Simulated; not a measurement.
# The 3-layer 1T-ZrS2 (AA) between two gates, part 3 of 3

Aim: screening and gap of the neutral 3-layer 1T-ZrS2 (AA) between oppositely charged gates.

Plane-wave DFT, r2SCAN-D4, built-in PAW (the session's first sound run).

So far, gap along the path (eV): step 3 (gated layer, displacement field 0) 1.47; step 4 (displacement field 0.543 V/nm) 1.40; step 5 (displacement field 1.09 V/nm) 1.28; step 6 (displacement field 2.17 V/nm) 1.02; step 7 (displacement field 4.34 V/nm) 0.492.

### 8. The series together

This step: plane-wave DFT, r2SCAN-D4, built-in PAW; response to a displacement field between two gates.

The potential behind each gate is read from every run and counted from the uncharged case.

Numbers from this step:

- electrostatic distance between the gates: 12.70 Å
- geometric distance between the gates: 26.76 Å

Electron's potential behind the upper gate less behind the lower, less the value without field. Step of the electron's potential energy between the gates against displacement field D/eps0:

```csv
displacement field D/eps0 (V/nm),step of the electron's potential energy between the gates (eV)
0.00,0
0.54,0.691
1.09,1.38
2.17,2.76
4.34,5.52
```

The smaller of the gaps on the path and on the k-mesh, counted as 0 under 0.03 eV. Table of gap by displacement field D/eps0:

```csv
displacement field D/eps0 (V/nm),gap (eV)
0.00,1.47
0.54,1.40
1.09,1.28
2.17,1.02
4.34,0.492
```

By hand: 4.34 V/nm over the 26.76 Å between the sheets would give 11.62 V in vacuum; the run has 5.52 V, as over 12.70 Å.

### 9. A changed input

This step: plane-wave DFT, r2SCAN-D4, built-in PAW.

A run with a changed input: it repeats the earlier run at 0.543 V/nm with kpoints.mp_grid.grid from [24, 24, 1] to [19, 19, 1].

Contents of input.yaml:

```yaml
crystal:
  lattice:
    - [3.6815714758, 0.0, 0.0]
    - [-1.8407857379, 3.1883344239, 0.0]
    - [0.0, 0.0, 60.2582981052]
  atoms:
    - { symbol: S, position: [0.6666666667, 0.3333333333, 0.377541363] }
    - { symbol: Zr, position: [0.0, 0.0, 0.4014036775] }
    - { symbol: S, position: [0.3333333333, 0.6666666667, 0.4252738482] }
    - { symbol: S, position: [0.6666666667, 0.3333333333, 0.4761407646] }
    - { symbol: Zr, position: [0.0, 0.0, 0.5] }
    - { symbol: S, position: [0.3333333333, 0.6666666667, 0.5238592354] }
    - { symbol: S, position: [0.6666666667, 0.3333333333, 0.5747261518] }
    - { symbol: Zr, position: [0.0, 0.0, 0.5985963225] }
    - { symbol: S, position: [0.3333333333, 0.6666666667, 0.622458637] }
  periodic: [true, true, false]
  symmetry: { detect: true }
kpoints:
  mp_grid: { grid: [19, 19, 1] }
  band_path:
    path: [[0, 0, 0], [0.5, 0, 0], [0.33333333, 0.33333333, 0], [0, 0, 0]]
    npoints: 16
hamiltonian:
  xc: r2scan
  dispersion: d4
scf:
  occupations: { method: fermi_dirac, width: 0.02585 }
  convergence: { dr2_threshold: 1.0e-10 }
output:
  forces: true
  eigenvalues: true
  write_potential: true
  write_density: true
  volumetric_format: npy
external_charges:
  - { charge: 0, barrier: 10, axis: 3, height: 42.008, sigma: 0.25 }
  - { charge: -0.003521, axis: 3, height: 43.508, sigma: 0.5 }
  - { charge: 0, barrier: 10, axis: 3, height: 18.25, sigma: 0.25 }
  - { charge: 0.003521, axis: 3, height: 16.75, sigma: 0.5 }
```

Command:

```bash
> dft run input.yaml --threads 8 --pin off --max-ram 12288MiB --backend cpu --events-out ev --progress --plain --runs-dir out
```

Numbers of over 12 decimals in the logs are rounded to 6 here.

What it wrote:

```text
[...]
Crystal: 9 atoms, lattice volume = 707.317 Å³
Basis set: ecut = 500 eV, 18063 PW (Γ), exchange–correlation on 108×108×1800 points (64 copies of the dense FFT grid, shifted against one another)
Bands: 45, of which v1, the nominal top of the filled ones, is band 36 counted from 1 (35 counted from 0)
Symmetry: 6 space group operations
k-points: 40 of 361 (time reversal used)
[...]
SCF iter   1: F=—  HF=-18036.791160 eV  |F-HF|=—  |Δ(HF+E_count)|=         —  Δρ=4.00e-3  dr2=3.03e-1  dr2_τ=1.08e-1  ethr=1.77e-3  ⟨swp⟩=12.5  Hψ=12090  notcnv=0  defer=2
[...]
SCF iter  14: F=-18036.851104 eV  HF=-18036.851104 eV  |F-HF|=8.80e-10  |Δ(HF+E_count)|=  2.80e-10  Δρ=7.32e-8  dr2=8.64e-11  dr2_τ=4.33e-12  ethr=1.00e-12  ⟨swp⟩=23.3  Hψ=16424  notcnv=0
SCF 1 converged in 14 iterations: F = -18036.851104 eV  dr2 = 8.64e-11
[...]
SCF converged after 14 iterations
Free energy (F): -18036.851104 eV
[...]
Internal energy: -18036.851104 eV  (E = F + TS)
E sigma→0 (E₀):  -18036.851104 eV
Fermi energy:    -6.034298 eV
[...]
--- Forces (eV/Å), atoms and charges each counted from 1 ---
  atom   1  S      0.00000000    -0.00000000    -0.01346557
  atom   2  Zr     0.00000000     0.00000000     0.02367266
  atom   3  S      0.00000000     0.00000000    -0.00963963
  atom   4  S      0.00000000    -0.00000000    -0.01264104
  atom   5  Zr     0.00000000     0.00000000     0.02155457
  atom   6  S      0.00000000     0.00000000    -0.00891436
  atom   7  S      0.00000000    -0.00000000    -0.01220611
  atom   8  Zr     0.00000000     0.00000000     0.02216399
  atom   9  S      0.00000000     0.00000000    -0.01050896
  external charge   1     0.00000000     0.00000000     0.00012344
  external charge   2     0.00000000     0.00000000    -0.00009557
  external charge   3     0.00000000     0.00000000    -0.00014026
  external charge   4     0.00000000     0.00000000     0.00009554
  max |Σ_I F_I| component, the external charges' with the atoms': 1.29e-6 eV/Å
--- Band table (eV; the first three rows and the last of 40) ---
  k-point 0: bands = [... 32 lower, -6.8240, -6.8240, -6.7344, -6.7344, -4.8380, -4.8380, -4.7730, -4.7730, ... 5 higher]
  k-point 1: bands = [... 32 lower, -6.9367, -6.9054, -6.8488, -6.8148, -4.7982, -4.7352, -4.7324, -4.6702, ... 5 higher]
  k-point 2: bands = [... 32 lower, -7.1823, -7.1022, -7.0094, -6.7986, -4.7559, -4.6890, -4.6155, -4.4777, ... 5 higher]
  k-point 39: bands = [... 32 lower, -8.4613, -8.4034, -8.2885, -8.1425, -4.1328, -4.0636, -3.9821, -3.4316, ... 5 higher]
```

The job ended after 71 s (8 threads of Arm Neoverse V2, shared host; peak memory 3.7 GiB; 9.3 min of CPU time).

```csv
quantity,this run,earlier run,difference
gap along the path (eV),1.397,1.397,0
smallest direct gap along the path (eV),1.896,1.896,1.0e-6
gap on the k-mesh (eV),1.403,1.397,0.0056
"potential beyond the upper barrier and gate, less the barrier, from the Fermi level (eV)",6.380,6.379,4.0e-4
```

Nothing in the table moves by 0.01 in its unit.

The change did no harm here.

### 10. The same run with other settings: hamiltonian.xc = "rpbe" and basis.xc_grid = 2

This step: plane-wave DFT, r2SCAN-D4, built-in PAW, but for the change named below.

Another changed input: it repeats the earlier run at 0.543 V/nm with hamiltonian.xc from r2scan to rpbe and basis.xc_grid to 2.

input.yaml, as its differences from that of step 9:

```diff
@@ -18,3 +18,3 @@
 kpoints:
-  mp_grid: { grid: [19, 19, 1] }
+  mp_grid: { grid: [24, 24, 1] }
   band_path:
@@ -23,3 +23,3 @@
 hamiltonian:
-  xc: r2scan
+  xc: rpbe
   dispersion: d4
@@ -39 +39,3 @@
   - { charge: 0.003521, axis: 3, height: 16.75, sigma: 0.5 }
+basis:
+  xc_grid: 2
```

What it wrote:

```text
[...]
Crystal: 9 atoms, lattice volume = 707.317 Å³
Basis set: ecut = 420 eV, 13833 PW (Γ), exchange–correlation on 50×50×810 points (8 copies of the dense FFT grid, shifted against one another)
Bands: 45, of which v1, the nominal top of the filled ones, is band 36 counted from 1 (35 counted from 0)
Symmetry: 6 space group operations
k-points: 61 of 576 (time reversal used)
[...]
SCF iter   1: F=—  HF=-18025.819450 eV  |F-HF|=—  |Δ(HF+E_count)|=         —  Δρ=2.77e-2  dr2=8.75e0  ethr=3.10e-3  ⟨swp⟩=13.6  Hψ=19570  notcnv=0
[...]
SCF iter  16: F=-18023.454213 eV  HF=-18023.454213 eV  |F-HF|=1.09e-10  |Δ(HF+E_count)|=  2.11e-10  Δρ=7.38e-8  dr2=4.18e-11  ethr=1.00e-12  ⟨swp⟩=23.2  Hψ=26482  notcnv=0
SCF 1 converged in 16 iterations: F = -18023.454213 eV  dr2 = 4.18e-11
[...]
SCF converged after 16 iterations
Free energy (F): -18023.454213 eV
[...]
Internal energy: -18023.454213 eV  (E = F + TS)
E sigma→0 (E₀):  -18023.454213 eV
Fermi energy:    -5.791517 eV
[...]
--- Forces (eV/Å), atoms and charges each counted from 1 ---
  atom   1  S      0.00000000    -0.00000000    -0.04545082
  atom   2  Zr     0.00000000     0.00000000     0.04865476
  atom   3  S      0.00000000     0.00000000     0.08510135
  atom   4  S      0.00000000    -0.00000000    -0.10635921
  atom   5  Zr     0.00000000     0.00000000     0.01978874
  atom   6  S      0.00000000     0.00000000     0.08657269
  atom   7  S      0.00000000    -0.00000000    -0.10515202
  atom   8  Zr    -0.00000000     0.00000000    -0.00615131
  atom   9  S      0.00000000     0.00000000     0.02302374
  external charge   1     0.00000000     0.00000000     0.00018468
  external charge   2     0.00000000     0.00000000    -0.00009557
  external charge   3     0.00000000     0.00000000    -0.00021115
  external charge   4     0.00000000     0.00000000     0.00009555
  max |Σ_I F_I| component, the external charges' with the atoms': 1.43e-6 eV/Å
--- Band table (eV; the first three rows and the last of 61) ---
  k-point 0: bands = [... 32 lower, -6.4385, -6.4385, -6.3503, -6.3503, -4.7366, -4.7366, -4.6763, -4.6763, ... 5 higher]
  k-point 1: bands = [... 32 lower, -6.5123, -6.4926, -6.4596, -6.4040, -4.7077, -4.6701, -4.6469, -4.6099, ... 5 higher]
  k-point 2: bands = [... 32 lower, -6.7042, -6.6308, -6.5411, -6.4514, -4.6643, -4.6023, -4.5303, -4.4963, ... 5 higher]
  k-point 60: bands = [... 32 lower, -8.0598, -8.0414, -7.9012, -7.7309, -4.0526, -3.9829, -3.9045, -3.3029, ... 5 higher]
```

Run time: 58 s. Hardware: 8 threads; peak memory 2.4 GiB.

Numbers from this step:

```
gap on the k-mesh                                                                   : 1.126 eV
gap along the path                                                                  : 1.126 eV
smallest direct gap along the path                                                  : 1.614 eV
gap, the smaller of path and mesh                                                   : 1.126 eV
potential beyond the upper barrier and gate, less the barrier, from the Fermi level : 6.133 eV
```

The electronic bands at the labelled points (eV, zero at the Fermi level of the run, which the smearing sets inside the gap):

```csv
point,band 33,band 34,band 35,band 36,band 37,band 38,band 39,band 40
Γ,-0.65,-0.65,-0.56,-0.56,1.05,1.05,1.12,1.12
halfway,-1.38,-1.20,-1.01,-0.81,0.92,0.99,1.07,2.21
M,-1.67,-1.57,-1.46,-1.38,0.57,0.66,0.74,2.73
halfway,-2.23,-1.93,-1.77,-1.61,1.21,1.31,1.41,2.68
K,-2.27,-2.25,-2.11,-1.94,1.74,1.81,1.89,2.49
halfway,-2.03,-1.14,-1.05,-0.96,1.48,1.55,1.64,1.75
Γ,-0.65,-0.65,-0.56,-0.56,1.05,1.05,1.12,1.12
```

Force by atom:

```csv
atom,x (eV/Å),y (eV/Å),z (eV/Å),size
S1,0.000,0.000,-0.045,0.045
Zr2,0.000,0.000,0.049,0.049
S3,0.000,0.000,0.085,0.085
S4,0.000,0.000,-0.106,0.106
Zr5,0.000,0.000,0.020,0.020
S6,0.000,0.000,0.087,0.087
S7,0.000,0.000,-0.105,0.105
Zr8,0.000,0.000,-0.006,0.006
S9,0.000,0.000,0.023,0.023
```

```csv
quantity,this run,earlier run,difference
gap along the path (eV),1.126,1.397,-0.27
smallest direct gap along the path (eV),1.614,1.896,-0.28
gap on the k-mesh (eV),1.126,1.397,-0.27
"potential beyond the upper barrier and gate, less the barrier, from the Fermi level (eV)",6.133,6.379,-0.25
```

What moves beyond 0.01 in its unit (for the dipole 0.5 % and 5e-5 e·Å): smallest direct gap along the path (-0.283 eV), gap along the path (-0.271 eV), gap on the k-mesh (-0.271 eV) and potential beyond the upper barrier and gate, less the barrier, from the Fermi level (-0.246 eV).

### 11. What came out

| Quantity | Value |
| --- | --- |
| gap with uncharged gates | 1.47 eV |
| electrostatic distance between the gates | 12.7 Å |
| geometric distance between the gates | 26.8 Å |
| gap at 4.34 V/nm | 0.492 eV |

The gap goes from 1.47 to 0.49 eV at 4.3 V/nm. The layers screen the field: the voltage is that of a vacuum gap 14.1 Å narrower than the real distance. The gates are charged sheets behind model barriers, not atoms. Gaps are the smaller of those on the path and on the mesh; band edges between these points would make them smaller still. Spin-orbit coupling is left out.

[Logs are printed without paths, hosts, clocks, repeated set-up lines and the standing remarks that a program may print on its own settings, such as how far it seeks lower states.]

[Hosts, paths, dates, database ids (printed as entryN), source tags and the programs' standing remarks are cut or masked in the printed files.]

[Maps of the electrostatic potential energy from the program leave out the sawtooth potential of an applied field or a dipole correction, so their vacuum need not be flat; planar profiles and work functions include it.]
